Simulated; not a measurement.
Computed results, one entry a study.

```
Core levels in a random alloy: AlRh (Al on 50 % of the Rh sites, one arrangement
1.0
    -3.93780    3.93780    3.93780
     3.93780   -3.93780    3.93780
     3.93780    3.93780   -3.93780
Rh Al
8 8
Direct
  0.98752 0.23171 0.74419
  0.00262 0.50523 0.50262
  0.24976 0.99952 0.74976
  0.29782 0.50855 0.29782
  0.71073 0.50855 0.71073
  0.50262 0.50523 0.00262
  0.74976 0.99952 0.24976
  0.74419 0.23171 0.98752
  0.96654 0.68243 0.21589
  0.01077 0.04391 0.01077
  0.23020 0.26664 0.53643
  0.49279 0.76202 0.76923
  0.21589 0.68243 0.96654
  0.53314 0.04391 0.53314
  0.53643 0.26664 0.23020
  0.76923 0.76202 0.49279
# method: DFT, LDA, plane-wave PAW, default files, scalar-relativistic
# program: unnamed code
# settings of one run: cutoff 420 eV, 6×6×6 k-mesh, Fermi-Dirac occupations, smearing width 0.08 eV, photon energies (21.2, 100, 1486.7, 2984.3, 8047.8) eV, gaussian fwhm 0.1 eV, lorentzian fwhm at zero 0.05 eV, lorentzian slope 0.05 eV per eV, sample temperature 300 K, light unpolarised, analyser angle 90 deg from the beam (unpolarised) or the polarisation (linear), emission gaussian fwhm 0.5 eV, DOS method Gaussian, spectral half width 0.2 eV, supercell matrix ([3, -1, -1], [-1, 3, -1], [-1, -1, 3]), primitive lattice ([0.0, 1.9689, 1.9689], [1.9689, 0.0, 1.9689], [1.9689, 1.9689, 0.0]) Å, paw, PAW set soft 2
# cost: 3 runs, 11 min in all on 4 threads of Arm Neoverse V2, shared host (the runs of this entry)
# spread of the Rh level over the listed sites: 0.26 eV
# spread of the Al level over the listed sites: 0.20 eV
# strongest listed peak within 13 eV of the zero, at 1486.7 eV: 2.9 eV binding, mostly Rh 4d
# strongest listed peak within 13 eV of the zero, at 21.2 eV: 2.9 eV binding, mostly Rh 4d
# Rh 4d centre of the filled part: -2.46 eV (8.4 states an atom)
```

[Logs are printed without paths, hosts, clocks, repeated set-up lines and the standing remarks that a program may print on its own settings, such as how far it seeks lower states.]

[Hosts, paths, dates, database ids (printed as entryN), source tags and the programs' standing remarks are cut or masked in the printed files.]

[Maps of the electrostatic potential energy from the program leave out the sawtooth potential of an applied field or a dipole correction, so their vacuum need not be flat; work functions include it.]
